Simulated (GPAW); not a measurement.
# ZnAg (Cmmm): the Zn K absorption edge, part 2 of 3

What does one-electron theory with a core hole give for the Zn K edge of ZnAg (Cmmm)?

GPAW 26.7.0; X-ray absorption from dipole matrix elements to empty bands, plane-wave PAW LDA.

So far. Step 2 (The field without a hole): The mesh shows no gap, so the system is treated as a metal and the core electron is put at the Fermi level (neutral cell). Step 3 (Spectrum without a core hole, Zn atom 2): Main maxima below 30 eV (height): 8.8 eV (1.32), 12.0 eV (1.51), 22.2 eV (0.99) and 27.6 eV (1.12). A K edge sees empty p states on the absorber.

## (5) Spectrum with XCH, Zn atom 2

The holes are 5.4 Å apart. In GPAW the data set carries the hole's charge, so charge=0 means a charged cell and charge=-1 a neutral one. The excited electron is kept in the cell, where it fills the lowest empty states and screens the hole. After the field has converged, empty bands are computed with the density fixed and the dipole matrix elements are summed.

File xas.py:

```python
import numpy as np
from ase import Atoms
from ase.parallel import parprint, paropen
from gpaw import GPAW, PW, FermiDirac, Mixer, MixerDif, setup_paths
from gpaw.test import gen
setup_paths.insert(0, '.')
gen('Zn', name='fch1s', xcname='LDA', corehole=(1, 0, 1), write_xml=True)
from gpaw.mpi import world
world.barrier()

atoms = Atoms('Ag4Zn4',
    cell=[[-3.10166444, 0, -4.42916164],
     [3.10166444, 0, -4.42916164],
     [-3.10166444, -4.59936332, 0]],
    scaled_positions=[[0, 0, 0],
     [0, 0, 0.5],
     [0.5, 0.5, 0],
     [0.5, 0.5, 0.5],
     [0.5, 0, 0],
     [0.5, 0, 0.5],
     [0, 0.5, 0],
     [0, 0.5, 0.5]],
    pbc=True)
atoms.calc = calc = GPAW(legacy_gpaw=True, mode=PW(430), xc='LDA', setups={4: 'fch1s'},
    kpts={'size': (6, 6, 6), 'gamma': True}, occupations=FermiDirac(0.1),
    charge=-1, mixer=Mixer(0.1, 5, 50), maxiter=150,
    convergence={'density': 0.0001}, txt='scf.txt')
energy = atoms.get_potential_energy() + calc.get_reference_energy()
ef = calc.get_fermi_level()
out = dict(energy=energy, fermi=ef, forces=atoms.get_forces().tolist())
parprint(f'all-electron energy {energy:.4f} eV, Fermi level {ef:.4f} eV')
ev = np.array([[calc.get_eigenvalues(k, s) for k in range(len(calc.get_ibz_k_points()))] for s in range(calc.get_number_of_spins())])
out['homo'], out['lumo'], out['counts'] = ev[ev < ef].max(), ev[ev > ef].min(), sorted(set((ev < ef).sum((0, 2)).tolist()))
out['filled'] = (ev[:, 0] < ef).sum(1).tolist()

from ase.units import Ha
from gpaw.xas import dipole_matrix_elements
nb = int(calc.get_number_of_electrons() / 2) + 78
top, nb = nb, nb + 8 + nb // 12
nscf = calc.fixed_density(kpts={'size': (6, 6, 6), 'gamma': True}, nbands=nb,
    convergence={'bands': top, 'eigenstates': 1e-5}, maxiter=60, txt='nscf.txt')
cell = atoms.cell.array
ops = [cell.T @ U.T @ np.linalg.inv(cell.T) for U in nscf.wfs.kd.symmetry.op_scc]
E = np.arange(-6, 34, 0.1)
fwhm = np.interp(E, [4, 25], [1.67, 3.5])
Y, X, zero, highest = 0, 0, 1e9, 1e9
for spin in range(nscf.get_number_of_spins()):
    wfs = nscf.wfs
    A = dipole_matrix_elements(wfs.setups[4])
    eps = np.zeros((wfs.kd.nibzkpts, nb))
    d = np.zeros((3, A.shape[1], wfs.kd.nibzkpts, nb), complex)
    for kpt in wfs.kpt_u:
        if kpt.s == spin and 4 in kpt.P_ani:
            eps[kpt.k] = kpt.eps_n * Ha
            d[:, :, kpt.k] = (kpt.weight * wfs.nspins / 2) ** 0.5 * np.inner(A, kpt.P_ani[4])
    world.sum(eps)
    world.sum(d)
    T = np.einsum('amkn,bmkn->abkn', d, d.conj()).real
    T = sum(np.einsum('ai,ijkn,bj->abkn', R, T, R) for R in ops) / len(ops)
    empty = eps > ef
    zero, highest = min(zero, eps[empty].min()), min(highest, eps[:, top - 1].min())
    lines = [(eps, T, empty)] if spin == 0 else lines + [(eps, T, empty)]
for eps, T, empty in lines:
    f = np.einsum('aakn->akn', T).reshape(3, -1)
    x = eps.ravel() - zero
    w = np.interp(x, E, fwhm) / 2.35482
    g = np.exp(-0.5 * ((E[:, None] - x) / w) ** 2) / (w * (2 * np.pi) ** 0.5)
    Y = Y + (f * empty.ravel()) @ g.T
    X = X + (f * ~empty.ravel()) @ g.T
out.update(E=E.round(2).tolist(), xas=Y.tolist(), xes=X.tolist(), zero=zero, valid=highest - zero, nk=len(eps), nb=nb)
for i in range(0, len(E), 10):
    parprint(f'{E[i]:7.2f}', *(f'{v:10.3e}' for v in Y[:, i]))
import json
with paropen('out.json', 'w') as f:
    json.dump(out, f)
```

Run with:

```
$ OMP_NUM_THREADS=1 mpirun -n 2 gpaw python xas.py
```

Numbers of over 12 decimals in the logs are rounded to 6 here.

What it wrote:

```text
Input parameters:
  charge: -1
  convergence: {density: 0.0001}
  kpts: {gamma: True,
         size: (6, 6, 6)}
  maxiter: 150
  mixer: {backend: pulay,
          beta: 0.1,
          method: separate,
          nmaxold: 5,
          weight: 50}
  mode: {ecut: 430.0,
         name: pw}
  occupations: {fixmagmom: False,
                name: fermi-dirac,
                width: 0.1}
  setups: {4: fch1s}

Initialize ...

[... PAW data sets ...]

Reference energy: -763330.061687  # eV

Spin-paired calculation

[... convergence settings ...]
Symmetries present (total): 4
  [... symmetry matrices ...]

216 k-points: 6 x 6 x 6 Monkhorst-Pack grid + [1/12,1/12,1/12]
68 k-points in the irreducible part of the Brillouin zone
       k-points in crystal coordinates                weights
   0:     0.00000000    0.00000000    0.00000000          1/216
   1:     0.00000000    0.00000000    0.16666667          2/216
   2:     0.00000000    0.00000000    0.33333333          2/216
   3:     0.00000000    0.00000000    0.50000000          1/216
   4:     0.00000000    0.16666667    0.00000000          4/216
   5:     0.00000000    0.16666667    0.16666667          4/216
   6:     0.00000000    0.16666667    0.50000000          4/216
   7:     0.00000000    0.33333333   -0.16666667          2/216
   8:     0.00000000    0.33333333    0.00000000          4/216
   9:     0.00000000    0.33333333    0.33333333          2/216
          ...
  67:     0.50000000    0.50000000    0.50000000          1/216

Wave functions: Plane wave expansion
  Cutoff energy: 430.000 eV
  Number of coefficients (min, max): 2532, 2588
  Pulay-stress correction: 0.000000 eV/Ang^3 (de/decut=0.000000)
  Using FFTW library
  Wavefunction extrapolation:
    Improved wavefunction reuse through dual PAW basis

Occupation numbers: Fermi-Dirac:
  width: 0.1000  # eV

Eigensolver
   Davidson(niter=2)

Densities:
  Coarse grid: 27*27*27 grid
  Fine grid: 54*54*54 grid
  Total Charge: 0.000000

Density mixing:
  Method: separate
  Backend: pulay
  Linear mixing parameter: 0.1
  old densities: 5
  Width of damping distribution: 1.1
  Damping of long wavelength oscillations: 50

[... Hamiltonian set-up ...]
Number of atoms: 8
Number of atomic orbitals: 84
Number of bands in calculation: 75
Number of valence electrons: 117
Bands to converge: occupied

... initialized

Initializing position-dependent things.

Density initialized from atomic densities
Creating initial wave functions:
  75 bands from LCAO basis set

                Ag
           Ag
            Zn      Zn

       Zn      Zn
                Ag
           Ag

Atomic positions and initial magnetic moments

Positions:
   0 Ag     0.000000    0.000000    0.000000    ( 0.0000,  0.0000,  0.0000)
   1 Ag    -1.550832   -2.299682    0.000000    ( 0.0000,  0.0000,  0.0000)
   2 Ag     0.000000    0.000000   -4.429162    ( 0.0000,  0.0000,  0.0000)
   3 Ag    -1.550832   -2.299682   -4.429162    ( 0.0000,  0.0000,  0.0000)
   4 Zn    -1.550832    0.000000   -2.214581    ( 0.0000,  0.0000,  0.0000)
   5 Zn    -3.101664   -2.299682   -2.214581    ( 0.0000,  0.0000,  0.0000)
   6 Zn     1.550832    0.000000   -2.214581    ( 0.0000,  0.0000,  0.0000)
   7 Zn     0.000000   -2.299682   -2.214581    ( 0.0000,  0.0000,  0.0000)

Unit cell:
           periodic     x           y           z      points  spacing
  1. axis:    yes   -3.101664    0.000000   -4.429162    27     0.1647
  2. axis:    yes    3.101664    0.000000   -4.429162    27     0.1647
  3. axis:    yes   -3.101664   -4.599363    0.000000    27     0.1703

  Lengths:   5.407198   5.407198   5.547474
  Angles:  108.706295  71.293705  70.005765

Effective grid spacing dv^(1/3) = 0.1859

iter:   1   -35.552484
iter:   2   -33.400826   -1.26  -1.35
iter:   3   -31.347043   -1.48  -1.43
iter:   4   -31.366630   -2.97  -1.72
iter:   5   -31.311174c  -2.14  -1.71
iter:   6   -31.188553   -2.68  -2.45
iter:   7   -31.179036   -3.36  -2.68
iter:   8   -31.176995c  -4.94  -3.31
iter:   9   -31.175187c  -3.99  -3.38
iter:  10   -31.174983c  -5.80  -3.70
iter:  11   -31.174893c  -6.06  -3.76
iter:  12   -31.174868c  -6.28  -3.88
iter:  13   -31.174833c  -5.78  -4.21c
iter:  14   -31.174837c  -6.76  -4.41c
iter:  15   -31.174829c  -6.63  -4.45c
iter:  16   -31.174830c  -7.64c -4.70c

Converged after 16 iterations.

Dipole moment: (-0.000000, 0.000000, 0.000000) |e|*Ang

Energy contributions relative to reference atoms: (reference = -763330.061687)

Kinetic:         -6.538006
Potential:       +7.334307
External:        +0.000000
XC:             -32.656506
Entropy (-ST):   -0.075832
Local:           +0.723290
SIC:             +0.000000
--------------------------
Free energy:    -31.212746
Extrapolated:   -31.174830

Showing only first 2 kpts
 Kpt  Band  Eigenvalues  Occupancy
  0    56      5.76922    2.00000
  0    57      6.51790    1.99999
  0    58      6.69540    1.99995
  0    59      7.16885    1.99396

  1    56      6.08094    2.00000
  1    57      6.62886    1.99997
  1    58      6.71511    1.99994
[...]
Fermi level: 7.74874

No gap
No difference between direct/indirect transitions

Forces in eV/Ang:
  0 Ag    0.00000    0.00000    0.00000
  1 Ag   -0.00000    0.00000    0.00000
  2 Ag    0.00000    0.00000    0.00000
  3 Ag   -0.00000    0.00000    0.00000
  4 Zn    0.00000    0.00000    0.00000
  5 Zn   -0.00000    0.00000    0.00000
  6 Zn    0.00000    0.00000    0.00000
  7 Zn   -0.00000    0.00000    0.00000
Scalar-relativistic atomic LDA calculation for Zn (Zinc, Z=30)
Core hole in 1s state (1s occupation: 1.0)
600 radial gridpoints.
|------------------------------------------------|
|------------------------------------------------|
[... the atom generator's iteration count ...]

Energy contributions:
-------------------------
Kinetic:    +1455.313461
XC:           -60.592874
Potential:  -2831.921453
-------------------------
Total:      -1437.200866

state      eigenvalue         ekin         rmax
-----------------------------------------------
1s^1.0 :  -362.370562   457.247084        0.033
2s^2.0 :   -45.586324    89.692358        0.186
2p^6.0 :   -40.551796    88.902557        0.147
3s^2.0 :    -5.578362    20.178333        0.572
3p^6.0 :    -3.921210    18.278078        0.568
3d^10.0:    -1.035193    13.091422        0.530
4s^2.0 :    -0.603317     2.163486        1.866
4p^0.0 :    -0.343743     1.345124        2.300
-----------------------------------------------
(units: Bohr and Hartree)

Generating PAW setup
Kinetic energy of the core from tauc = 1332.765430
Cutoffs:
rc(s)=2.430
rc(p)=2.400
rc(d)=2.230
rc(vbar)=2.260
rc(comp)=2.200
rc(nct)=2.430

Kinetic energy of the core states: 1320.072273
Charge: 1.0
Core electrons: 17.0
Valence electrons: 12.0
Pseudo-core charge: 0.063801
Shape function alpha=2.066
Pseudo-electron charge 3.436182
state    eigenvalue         norm
--------------------------------
4s(2) :    -0.603317     1.206269
*s    :     0.396683
4p(0) :    -0.343743     1.021921
*p    :     0.656257
3d(10):    -1.035193     0.095984
*d    :    -0.035193
--------------------------------

Diagonalizing with gridspacing h=0.050

state   all-electron     PAW
-------------------------------
4s:      -0.603317    -0.603615
4p:      -0.343743    -0.343956
3d:      -1.035193    -1.035651
*f:                   -0.018332
-------------------------------
all-electron energy -763361.2365 eV, Fermi level 7.7487 eV
[...]
31.00  1.359e-07  1.300e-07  1.596e-07
  32.00  1.387e-07  1.311e-07  1.530e-07
  33.00  1.440e-07  1.297e-07  1.492e-07
```

It took 15 min on 2 MPI ranks of Arm Neoverse N1, shared host; peak memory 0.73 GiB.

The Zn K spectrum, Zn atom 2, excited-electron core hole (neutral cell) (energy from the lowest empty level; intensity scaled to a mean of 1 over the first 20 eV; polarised curves are means over the symmetry-equivalent atoms):

| E (eV) | isotropic | ε ∥ x | ε ∥ y | ε ∥ z |
| --- | --- | --- | --- | --- |
| -2.0 | 0.00 | 0.00 | 0.00 | 0.00 |
| -1.4 | 0.01 | 0.01 | 0.01 | 0.01 |
| -0.8 | 0.05 | 0.05 | 0.04 | 0.07 |
| -0.2 | 0.17 | 0.17 | 0.14 | 0.20 |
| 0.4 | 0.36 | 0.37 | 0.35 | 0.37 |
| 1.0 | 0.56 | 0.59 | 0.59 | 0.48 |
| 1.6 | 0.68 | 0.72 | 0.77 | 0.56 |
| 2.2 | 0.77 | 0.78 | 0.88 | 0.66 |
| 2.8 | 0.89 | 0.87 | 1.03 | 0.77 |
| 3.4 | 1.06 | 1.02 | 1.29 | 0.87 |
| 4.0 | 1.18 | 1.15 | 1.38 | 1.03 |
| 4.6 | 1.22 | 1.22 | 1.26 | 1.18 |
| 5.2 | 1.26 | 1.31 | 1.24 | 1.24 |
| 5.8 | 1.34 | 1.41 | 1.35 | 1.26 |
| 6.4 | 1.37 | 1.40 | 1.36 | 1.34 |
| 7.0 | 1.32 | 1.28 | 1.25 | 1.43 |
| 7.6 | 1.27 | 1.16 | 1.19 | 1.44 |
| 8.2 | 1.27 | 1.15 | 1.31 | 1.35 |
| 8.8 | 1.30 | 1.19 | 1.44 | 1.27 |
| 9.4 | 1.31 | 1.22 | 1.45 | 1.24 |
| 10.0 | 1.31 | 1.26 | 1.40 | 1.27 |
| 10.6 | 1.33 | 1.32 | 1.38 | 1.30 |
| 11.2 | 1.32 | 1.34 | 1.32 | 1.28 |
| 11.8 | 1.24 | 1.29 | 1.19 | 1.24 |
| 12.4 | 1.15 | 1.21 | 1.03 | 1.20 |
| 13.0 | 1.07 | 1.15 | 0.89 | 1.17 |
| 13.6 | 0.99 | 1.09 | 0.78 | 1.12 |
| 14.2 | 0.91 | 1.00 | 0.68 | 1.04 |
| 14.8 | 0.81 | 0.87 | 0.62 | 0.94 |
| 15.4 | 0.72 | 0.75 | 0.60 | 0.82 |
| 16.0 | 0.67 | 0.68 | 0.62 | 0.71 |
| 16.6 | 0.65 | 0.66 | 0.67 | 0.63 |
| 17.2 | 0.66 | 0.66 | 0.73 | 0.59 |
| 17.8 | 0.69 | 0.68 | 0.80 | 0.58 |
| 18.4 | 0.73 | 0.71 | 0.86 | 0.61 |
| 19.0 | 0.78 | 0.75 | 0.92 | 0.67 |
| 19.6 | 0.83 | 0.81 | 0.95 | 0.74 |
| 20.2 | 0.87 | 0.84 | 0.95 | 0.81 |
| 20.8 | 0.89 | 0.86 | 0.93 | 0.88 |
| 21.4 | 0.90 | 0.86 | 0.91 | 0.92 |
| 22.0 | 0.90 | 0.86 | 0.90 | 0.93 |
| 22.6 | 0.90 | 0.86 | 0.92 | 0.92 |
| 23.2 | 0.90 | 0.86 | 0.94 | 0.90 |
| 23.8 | 0.91 | 0.87 | 0.97 | 0.88 |
| 24.4 | 0.92 | 0.88 | 1.00 | 0.87 |
| 25.0 | 0.94 | 0.91 | 1.04 | 0.88 |
| 25.6 | 0.97 | 0.96 | 1.07 | 0.90 |
| 26.2 | 1.01 | 1.00 | 1.08 | 0.94 |
| 26.8 | 1.02 | 1.03 | 1.06 | 0.98 |
| 27.4 | 1.02 | 1.03 | 1.00 | 1.01 |
| 28.0 | 0.99 | 1.00 | 0.93 | 1.04 |
| 28.6 | 0.95 | 0.94 | 0.85 | 1.05 |
| 29.2 | 0.92 | 0.89 | 0.80 | 1.05 |
| 29.8 | 0.89 | 0.85 | 0.79 | 1.04 |
| 30.4 | 0.88 | 0.84 | 0.79 | 1.01 |
| 31.0 | 0.87 | 0.84 | 0.80 | 0.98 |

Main maxima below 30 eV (height): 6.2 eV (1.37), 10.8 eV (1.33) and 27.0 eV (1.02). 

The total-energy difference is 9671.89 eV. One term is added: -30.82 eV, since the hole is spin-paired here and a spin-polarised one costs that much less in the free atom (computed apart). The photon energy is then 9641.07 eV. The tabulated edge of the element is 9659 eV. The functional leaves an error in such absolute values: in the free atom LDA prices this hole 19.1 eV below PBE (computed apart), and PBE is itself good to a few eV.

## (6) Spectrum with FCH, Zn atom 2

The holes are 5.4 Å apart. In GPAW the data set carries the hole's charge, so charge=0 means a charged cell and charge=-1 a neutral one. The excited electron is left out and a uniform background balances the charge. After the field has converged, empty bands are computed with the density fixed and the dipole matrix elements are summed.

Changed against the first core-hole run: core hole to FCH.

xas.py, as its differences from that of step 5:

```diff
@@ -25,3 +25,3 @@
     kpts={'size': (6, 6, 6), 'gamma': True}, occupations=FermiDirac(0.1),
-    charge=-1, mixer=Mixer(0.1, 5, 50), maxiter=150,
+    charge=0, mixer=Mixer(0.1, 5, 50), maxiter=150,
     convergence={'density': 0.0001}, txt='scf.txt')
```

What it wrote:

```text
Input parameters:
  convergence: {density: 0.0001}
  kpts: {gamma: True,
         size: (6, 6, 6)}
  maxiter: 150
  mixer: {backend: pulay,
          beta: 0.1,
          method: separate,
          nmaxold: 5,
          weight: 50}
  mode: {ecut: 430.0,
         name: pw}
  occupations: {fixmagmom: False,
                name: fermi-dirac,
                width: 0.1}
  setups: {4: fch1s}

Initialize ...

[...]
*d    :    -0.035193
--------------------------------

Diagonalizing with gridspacing h=0.050

state   all-electron     PAW
-------------------------------
4s:      -0.603317    -0.603615
4p:      -0.343743    -0.343956
3d:      -1.035193    -1.035651
*f:                   -0.018332
-------------------------------
all-electron energy -763368.8278 eV, Fermi level 7.4569 eV
[...]
32.00  1.372e-07  1.311e-07  1.549e-07
  33.00  1.418e-07  1.302e-07  1.503e-07
[key lines of the parts left out:]
Converged after 17 iterations.
Dipole moment: (-0.000000, 0.000000, 0.000000) |e|*Ang
Free energy:    -38.811243
Fermi level: 7.45688
```

Elapsed: 15 min, on 2 MPI ranks; peak memory 0.73 GiB; 31 min of CPU time.

| E (eV) | first run | this run |
| --- | --- | --- |
| -2.0 | 0.00 | 0.00 |
| -1.0 | 0.03 | 0.06 |
| 0.0 | 0.23 | 0.33 |
| 1.0 | 0.56 | 0.57 |
| 2.0 | 0.74 | 0.71 |
| 3.0 | 0.94 | 0.87 |
| 4.0 | 1.18 | 1.13 |
| 5.0 | 1.24 | 1.22 |
| 6.0 | 1.36 | 1.33 |
| 7.0 | 1.32 | 1.36 |
| 8.0 | 1.26 | 1.26 |
| 9.0 | 1.30 | 1.29 |
| 10.0 | 1.31 | 1.30 |
| 11.0 | 1.33 | 1.33 |
| 12.0 | 1.21 | 1.26 |
| 13.0 | 1.07 | 1.11 |
| 14.0 | 0.94 | 0.98 |
| 15.0 | 0.78 | 0.83 |
| 16.0 | 0.67 | 0.70 |
| 17.0 | 0.66 | 0.65 |
| 18.0 | 0.70 | 0.68 |
| 19.0 | 0.78 | 0.74 |
| 20.0 | 0.86 | 0.83 |
| 21.0 | 0.89 | 0.88 |
| 22.0 | 0.90 | 0.89 |
| 23.0 | 0.90 | 0.90 |
| 24.0 | 0.91 | 0.90 |
| 25.0 | 0.94 | 0.92 |
| 26.0 | 1.00 | 0.98 |
| 27.0 | 1.02 | 1.02 |
| 28.0 | 0.99 | 1.00 |
| 29.0 | 0.93 | 0.94 |
| 30.0 | 0.89 | 0.89 |
| 31.0 | 0.87 | 0.87 |

Against the first run the r.m.s. difference is 4 %. The highest intensity below 24 eV goes from 6.2 eV (1.37) to 6.6 eV (1.37).

The photon energy of the zero moves by -0.13 eV.

(Continued in part 3 of 3.)

[Banner, clock and machine lines of the logs are left out without a mark of their own.]

[Logs are printed without paths, hosts, clocks, repeated set-up lines and the standing remarks that a program may print on its own settings, such as how far it seeks lower states.]

[Hosts, paths, dates, database ids (printed as entryN), source tags and the programs' standing remarks are cut or masked in the printed files.]

[Lists of maxima count a maximum above −3 eV only where it reaches 4 % of the highest in the window and stands out from its surroundings by 2 % of it (1.5 % where it reaches 55 %); shoulders and weaker maxima are passed over, and of the rest the first, up to two pre-edge ones and the few strongest are named.]
